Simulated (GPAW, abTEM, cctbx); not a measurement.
# Ti3Sn: the scripts behind a bonding study

Short scripts, each with its output. The structure was built from the Cu3Au structure type, with a starting volume within about 10 % of a database entry's, and then relaxed; it need not be the stable form.

## 1. Relax the structure

```text
cell
1.0
     4.156885539    0.000000000    0.000000000
     0.000000000    4.156885539    0.000000000
     0.000000000    0.000000000    4.156885539
Sn Ti
1 3
Direct
0.000000000 0.000000000 0.000000000
0.000000000 0.500000000 0.500000000
0.500000000 0.000000000 0.500000000
0.500000000 0.500000000 0.000000000
```

```python
from ase.constraints import FixSymmetry
from ase.filters import FrechetCellFilter
from ase.io import read, write
from ase.optimize import BFGS
from ase.parallel import parprint
from gpaw import GPAW, PW, FermiDirac

atoms = read("start.vasp")
atoms.set_constraint(FixSymmetry(atoms))
atoms.calc = GPAW(mode=PW(570), xc="PBE", kpts={"size": (5, 5, 5), "gamma": True},
                 occupations=FermiDirac(0.1), maxiter=120, symmetry={"tolerance": 1e-5}, txt="relax.txt")
BFGS(FrechetCellFilter(atoms), maxstep=0.15).run(fmax=0.03, steps=40)
parprint("cell  %.4f %.4f %.4f  %.2f %.2f %.2f" % tuple(atoms.cell.cellpar()))
parprint("volume %.3f A^3, largest force %.3f eV/A, largest stress %.2f GPa" % (atoms.get_volume(), abs(atoms.get_forces()).max(), 160.218 * abs(atoms.get_stress()).max()))
atoms.set_constraint()
write("relaxed.vasp", atoms, direct=True)
```

```console
$ OMP_NUM_THREADS=1 mpirun -n 4 gpaw python run.py > gpaw.log
```

```text
      Step        Energy          fmax
BFGS:    0      -25.197532        0.078231
BFGS:    1      -25.197770        0.067607
BFGS:    2      -25.200044        0.001957
cell  4.1654 4.1654 4.1654  90.00 90.00 90.00
volume 72.274 A^3, largest force 0.000 eV/A, largest stress 0.02 GPa
```

Time: 29 s on 4 cores of Arm Neoverse N1 (shared host), peak memory 0.73 GiB.

## 2. Build the all-electron density and subtract free atoms

```text
cell
1.0
     4.165446320    0.000000000    0.000000000
     0.000000000    4.165446320    0.000000000
     0.000000000    0.000000000    4.165446320
Sn Ti
1 3
Direct
0.000000000 0.000000000 0.000000000
0.000000000 0.500000000 0.500000000
0.500000000 0.000000000 0.500000000
0.500000000 0.500000000 0.000000000
```

```python
import numpy as np
from ase.io import read
from ase.units import Bohr
from gpaw import GPAW, PW, FermiDirac
from gpaw.calculator import GPAW as OldGPAW
from gpaw.mpi import serial_comm, world
from scipy.special import erfc
from scipy.spatial import cKDTree

atoms = read("cell.vasp")
atoms.calc = GPAW(mode=PW(450), xc="PBE", kpts={"size": (6, 6, 6), "gamma": True},
                 occupations=FermiDirac(0.1), maxiter=120, symmetry={"tolerance": 1e-5}, txt="scf.txt")
atoms.get_potential_energy()
rho = atoms.calc.get_all_electron_density(gridrefinement=2)
moments = atoms.get_magnetic_moments() if atoms.calc.get_number_of_spins() == 2 else np.zeros(len(atoms))
total = atoms.get_magnetic_moment() if moments.any() else 0.0
if world.rank == 0:
    free = OldGPAW(mode=PW(450), xc="PBE", txt=None, communicator=serial_comm)
    neutral = atoms.copy()
    neutral.set_initial_magnetic_moments(None)
    free.initialize(neutral)
    free.set_positions(neutral)
    drho = rho - free.get_all_electron_density(gridrefinement=2)
    # GPAW starts from confined atoms: exchange their smooth part for that of the datasets' free atoms
    h = np.stack(np.meshgrid(*[np.fft.fftfreq(n, 1 / n) for n in drho.shape], indexing="ij"), -1)
    gabs = np.linalg.norm(h @ atoms.cell.reciprocal(), axis=-1)
    tails = np.fft.fftn(free.get_pseudo_density(gridrefinement=2))
    g, form, v0 = np.linspace(0, gabs.max(), 1500), {}, 0
    for e in set(atoms.symbols):
        idx = atoms.symbols.search(e)
        d = free.setups[idx[0]].data
        r, w = d.rgd.r_g * Bohr, d.rgd.r_g**2 * d.rgd.dr_g
        j0 = np.sinc(2 * g[:, None] * r)
        smooth = sum(f * p**2 for f, p in zip(d.f_j, d.phit_jg)) + np.sqrt(4 * np.pi) * d.nct_g
        full = sum(f * p**2 for f, p in zip(d.f_j, d.phi_jg)) + np.sqrt(4 * np.pi) * d.nc_g
        phase = sum(np.exp(-2j * np.pi * h @ s) for s in atoms.get_scaled_positions()[idx])
        tails -= np.interp(gabs, g, j0 @ (smooth * w)) * phase * drho.size / atoms.get_volume()
        form[e] = j0 @ (full * w)
        v0 += 2 * np.pi / 3 * 14.3996 * (full * w * r**2).sum() * len(idx)  # V A^3
    tails *= 0.5 * erfc((gabs - 1.8) / 0.25)  # the tails differ at long wavelengths alone
    drho += np.fft.ifftn(tails).real  # crystal minus superposed spherical free atoms
    np.save("drho.npy", drho)
    dv = atoms.get_volume() / drho.size
    print("grid", drho.shape, " electrons %.3f" % (rho.sum() * dv), " moved by bonding %.3f e" % (abs(drho).sum() * dv / 2))
    pts = np.indices(drho.shape).reshape(3, -1).T / drho.shape @ atoms.cell
    shifts = (np.indices((3, 3, 3)).reshape(3, -1).T - 1) @ atoms.cell
    images = (atoms.positions[None] + shifts[:, None]).reshape(-1, 3)
    dist, idx = cKDTree(images).query(pts, k=4)
    out = drho.ravel()[dist[:, 0] > 0.5]
    print("deformation density beyond 0.5 A of the nuclei: max %.3f, min %.3f e/A^3" % (out.max(), out.min()))
    tie = dist < dist[:, :1] + 1e-4
    q = -np.bincount((idx % len(atoms))[tie], (drho.ravel()[:, None] / tie.sum(1, keepdims=True) * tie)[tie], len(atoms)) * dv
    print("atom        x       y       z   Voronoi charge  moment")
    for a, s, c, m in zip(atoms, atoms.get_scaled_positions(), q, moments):
        print("%-2s%-3d %7.4f %7.4f %7.4f %10.3f %10.2f" % (a.symbol, a.index + 1, *s, c, m))
    np.savez("free.npz", g=g, **form)
    print("mean inner potential of superposed free atoms %.3f V" % (v0 / atoms.get_volume()))
    print("total magnetic moment %.3f muB" % total)
```

```console
$ OMP_NUM_THREADS=1 mpirun -n 4 gpaw python run.py > gpaw.log
```

```text
grid (42, 42, 42)  electrons 116.000  moved by bonding 0.843 e
deformation density beyond 0.5 A of the nuclei: max 0.113, min -0.255 e/A^3
atom        x       y       z   Voronoi charge  moment
Sn1    0.0000  0.0000  0.0000      0.029       0.00
Ti2    0.0000  0.5000  0.5000     -0.010       0.00
Ti3    0.5000  0.0000  0.5000     -0.010       0.00
Ti4    0.5000  0.5000  0.0000     -0.010       0.00
mean inner potential of superposed free atoms 23.748 V
total magnetic moment 0.000 muB
```

Time: 18 s.

## 3. Fourier-transform the difference

```python
from cctbx import adptbx, crystal, miller, xray
from cctbx.eltbx import tiny_pse
import numpy as np

cs = crystal.symmetry(unit_cell=(4.1654, 4.1654, 4.1654, 90, 90, 90), space_group_symbol='Hall: -P 4 2 3')  # Pm-3m
atoms = [  # label, site, U (iso, or U11 U22 U33 U12 U13 U23 in A^2), occupancy
    ("Sn1", (0, 0, 0), 0.0000, 1),
    ("Ti1", (0, 0.5, 0.5), 0.0000, 1),
]
xs = xray.structure(crystal_symmetry=cs)
for label, site, u, occ in atoms:
    u = adptbx.u_cif_as_u_star(cs.unit_cell(), u) if isinstance(u, tuple) else u
    xs.add_scatterer(xray.scatterer(label, site=site, u=u, occupancy=occ))
xs.scattering_type_registry(table="wk1995")
drho = np.load("drho.npy")
T = np.array([[1, 0, 0], [0, 1, 0], [0, 0, 1]])  # conventional axes in terms of the primitive ones
dF = np.fft.ifftn(drho) * 72.27442  # electrons a conventional cell, indexed by primitive hkl
ms = miller.build_set(cs, anomalous_flag=False, d_min=0.9).sort("resolution")
iam = ms.structure_factors_from_scatterers(xs, algorithm="direct").f_calc()
p1 = xs.expand_to_p1()
z = np.array([tiny_pse.table(sc.scattering_type).atomic_number() for sc in p1.scatterers()])
x = np.array(p1.sites_frac())
free = np.load("free.npz")
print("static structure factors of the conventional cell: F in electrons, V (Mott-Bethe) in volts")
print("   h  k  l      d  |F| table  |F| free   |F| DFT   change   |V| free  |V| DFT  change %")
for h, d, table in list(zip(ms.indices(), ms.d_spacings().data(), iam.data()))[:16]:
    df = dF[tuple(np.rint(np.linalg.solve(T, h)).astype(int))]
    phase = np.exp(2j * np.pi * x @ h)
    f = sum(np.interp(1 / d, free["g"], free[sc.scattering_type]) * p for sc, p in zip(p1.scatterers(), phase))
    fz = (z * phase).sum()
    c = 14.3996 * d * d / (np.pi * cs.unit_cell().volume())
    v0, v1 = abs(fz - f) * c, abs(fz - f - df) * c
    print("%4d%3d%3d %7.4f %9.3f %9.3f %9.3f %8.3f %9.3f %8.3f %8s" % (h + (d, abs(table), abs(f), abs(f + df), abs(f + df) - abs(f), v0, v1, "%.1f" % (100 * (v1 / v0 - 1)) if v0 > 0.02 else "-")))
```

```console
$ python run.py
```

```text
static structure factors of the conventional cell: F in electrons, V (Mott-Bethe) in volts
   h  k  l      d  |F| table  |F| free   |F| DFT   change   |V| free  |V| DFT  change %
   0  1  0  4.1654    26.477    26.478    26.296   -0.182     1.675    1.875     12.0
   0  1  1  2.9454    25.115    25.165    25.240    0.075     1.560    1.519     -2.7
   1  1  1  2.4049    87.259    87.092    86.777   -0.315    10.603   10.719      1.1
   0  2  0  2.0827    82.574    82.426    81.991   -0.434     9.236    9.356      1.3
   0  2  1  1.8628    22.405    22.418    22.451    0.033     1.228    1.221     -0.6
   1  2  1  1.7005    21.745    21.743    21.662   -0.081     1.148    1.162      1.3
   0  2  2  1.4727    69.417    69.390    69.473    0.082     6.411    6.400     -0.2
   1  2  2  1.3885    20.110    20.082    20.063   -0.019     0.968    0.970      0.2
   0  3  0  1.3885    20.110    20.082    20.035   -0.047     0.968    0.974      0.6
   0  3  1  1.3172    19.644    19.614    19.688    0.075     0.923    0.915     -0.9
   1  3  1  1.2559    62.777    62.811    62.799   -0.012     5.321    5.322      0.0
   2  2  2  1.2024    60.955    61.007    61.131    0.124     5.043    5.031     -0.2
   0  3  2  1.1553    18.406    18.381    18.414    0.032     0.814    0.811     -0.3
   1  3  2  1.1132    18.038    18.018    18.081    0.063     0.785    0.780     -0.6
   0  4  0  1.0413    55.086    55.189    55.042   -0.147     4.182    4.192      0.2
   2  3  2  1.0103    17.049    17.043    17.058    0.015     0.709    0.708     -0.1
```

Time: 0.52 s on 1 core of Arm Neoverse N1 (shared host), peak memory 0.07 GiB.

## 4. Rock the beam across one reflection

```python
import abtem
import numpy as np
from ase.build import make_supercell
from ase.io import read

abtem.config.set({"dask.lazy": False, "fft": "fftw", "diagnostics.progress_bar": False})
M = [[0, -1, 0], [1, 0, 0], [0, 0, 1]]  # rows: x, y and beam direction in the primitive cell's axes
unit = make_supercell(read("cell.vasp"), M)
unit.set_cell(list(unit.cell.lengths()) + [90, 90, 90], scale_atoms=True)
unit.positions[:, 2] += 1.0414  # keeps atomic planes off the slice boundaries
unit.wrap()
slab = unit * (1, 1, 168)
print(slab.get_chemical_formula(), "| box %.2f x %.2f x %.2f A" % tuple(slab.cell.lengths()))

# change of the potential by bonding, from the DFT deformation density (Poisson's equation term by term)
drho = np.load("drho.npy")
prim = read("cell.vasp")
h = np.stack(np.meshgrid(*[np.fft.fftfreq(n, 1 / n) for n in drho.shape], indexing="ij"), -1).reshape(-1, 3).astype(int)
g2 = ((h @ prim.cell.reciprocal()) ** 2).sum(1)
keep = (g2 > 0) & (g2 < 2.5**2)
shape = (93, 93, 24)
vg = np.zeros(shape, complex)
hm = h[keep] @ np.array(M).T
move = np.exp(-2j * np.pi * hm[:, 2] * (1.0414 / unit.cell[2, 2] - 0.5 / shape[2]))  # the same shift, sampled at mid-points
vg[tuple(hm.T % np.array(shape)[:, None])] = -14.3996 / np.pi * (np.fft.fftn(drho).ravel() / drho.size)[keep] / g2[keep] * move
dV = np.fft.ifftn(vg).real * vg.size
dV = dV.reshape(93, 93, 2, 12).mean(3) * unit.cell[2, 2] / 2  # V A, projected in each slice
dV = np.tile(dV.transpose(2, 0, 1), (168, 1, 1))


def build(atoms):
    p = abtem.Potential(atoms, gpts=(93, 93), slice_thickness=[slab.cell[2, 2] / 336] * 336,
                        parametrization="lobato", projection="infinite", exit_planes=84).build()
    p.array[:] += BONDING * dV
    return p


def potentials():
    yield build(slab)  # atoms at rest


for label, BONDING in (("IAM", 0.0), ("DFT", 1.0)):
    print("=====", label)
    potential = build(slab)
    print("grid", potential.gpts, "slices", potential.num_slices)
    thickness = potential.exit_thicknesses
    h = np.array(M) @ np.linalg.solve(np.array([[1, 0, 0], [0, 1, 0], [0, 0, 1]]), [1, 0, 0])
    ix, iy = round(h[0]) * 1, round(h[1]) * 1
    gxy = h[:2] / unit.cell.lengths()[:2]
    along = gxy / np.hypot(*gxy)
    across = np.array([-along[1], along[0]])
    bragg = 500 * abtem.PlaneWave(energy=200000).wavelength * np.hypot(*gxy)
    print("Bragg angle %.3f mrad; beam tilted 37 mrad off the zone axis across the row" % bragg)
    print("dark-field intensity of 1 0 0 against tilt along the row, in Bragg angles")
    print("  t (A)" + "".join("%8.2f" % s for s in [0.2, 0.4, 0.6, 0.8, 1.0, 1.2, 1.4, 1.6, 1.8, 2.0, 2.2, 2.4, 2.6]))
    rows = []
    row = [(n * ix, n * iy) for n in range(-8, 9)]
    for s in [0.2, 0.4, 0.6, 0.8, 1.0, 1.2, 1.4, 1.6, 1.8, 2.0, 2.2, 2.4, 2.6]:
        tilt = -s * bragg * along + 37 * across
        dp = abtem.PlaneWave(energy=200000, tilt=tuple(tilt)).multislice(potential).diffraction_patterns(max_angle="valid").array
        rows.append(dp[:, dp.shape[1] // 2 + ix, dp.shape[2] // 2 + iy])
        if s == 1.0:
            cx, cy = dp.shape[1] // 2, dp.shape[2] // 2
            share = sum(dp[:, cx + i, cy + j] for i, j in row if abs(i) < cx and abs(j) < cy) / dp.sum(axis=(1, 2))
            total = dp.sum(axis=(1, 2))
    for t, a in list(zip(thickness, np.array(rows).T))[1:]:
        print("%7.1f" % t + "".join("%8.4f" % v for v in a))
    print("at the Bragg tilt, share in the row:", share[1:].round(3).tolist(), "total:", total[1:].round(3).tolist())
```

```console
$ python run.py
```

```text
Sn168Ti504 | box 4.17 x 4.17 x 699.79 A
===== IAM
grid (93, 93) slices 336
Bragg angle 3.010 mrad; beam tilted 37 mrad off the zone axis across the row
dark-field intensity of 1 0 0 against tilt along the row, in Bragg angles
  t (A)    0.20    0.40    0.60    0.80    1.00    1.20    1.40    1.60    1.80    2.00    2.20    2.40    2.60
  174.9  0.0430  0.0457  0.0464  0.0462  0.0463  0.0464  0.0468  0.0463  0.0437  0.0392  0.0336  0.0270  0.0202
  349.9  0.1298  0.1210  0.0871  0.0575  0.0496  0.0578  0.0873  0.1211  0.1296  0.1140  0.0867  0.0609  0.0401
  524.8  0.2128  0.2133  0.1289  0.0357  0.0206  0.0350  0.1291  0.2139  0.2132  0.1927  0.1731  0.1105  0.0400
  699.8  0.2512  0.2481  0.1564  0.0204  0.0257  0.0208  0.1580  0.2464  0.2510  0.2025  0.1724  0.1378  0.0561
at the Bragg tilt, share in the row: [0.6579999923706055, 0.38499999046325684, 0.3109999895095825, 0.4830000102519989] total: [0.9919999837875366, 0.9850000143051147, 0.9750000238418579, 0.9760000109672546]
===== DFT
grid (93, 93) slices 336
Bragg angle 3.010 mrad; beam tilted 37 mrad off the zone axis across the row
dark-field intensity of 1 0 0 against tilt along the row, in Bragg angles
  t (A)    0.20    0.40    0.60    0.80    1.00    1.20    1.40    1.60    1.80    2.00    2.20    2.40    2.60
  174.9  0.0530  0.0568  0.0581  0.0582  0.0584  0.0584  0.0586  0.0575  0.0538  0.0479  0.0408  0.0325  0.0240
  349.9  0.1508  0.1386  0.0986  0.0643  0.0551  0.0647  0.0989  0.1388  0.1506  0.1347  0.1048  0.0757  0.0515
  524.8  0.2419  0.2461  0.1498  0.0404  0.0215  0.0397  0.1501  0.2466  0.2422  0.2149  0.1888  0.1183  0.0403
  699.8  0.2508  0.2474  0.1599  0.0236  0.0399  0.0240  0.1616  0.2456  0.2507  0.2051  0.1755  0.1443  0.0626
at the Bragg tilt, share in the row: [0.6570000052452087, 0.39100000262260437, 0.32199999690055847, 0.49000000953674316] total: [0.9909999966621399, 0.9850000143051147, 0.9760000109672546, 0.9769999980926514]
```

Time: 29 s.

[Outputs are excerpts: Python notices, other lines and further rows are left out; steps that failed or that the build refused (PBEsol, TPSS) are not shown.]

[Logs are printed without paths, hosts, clocks, repeated set-up lines and the standing remarks that a program may print on its own settings, such as how far it seeks lower states.]
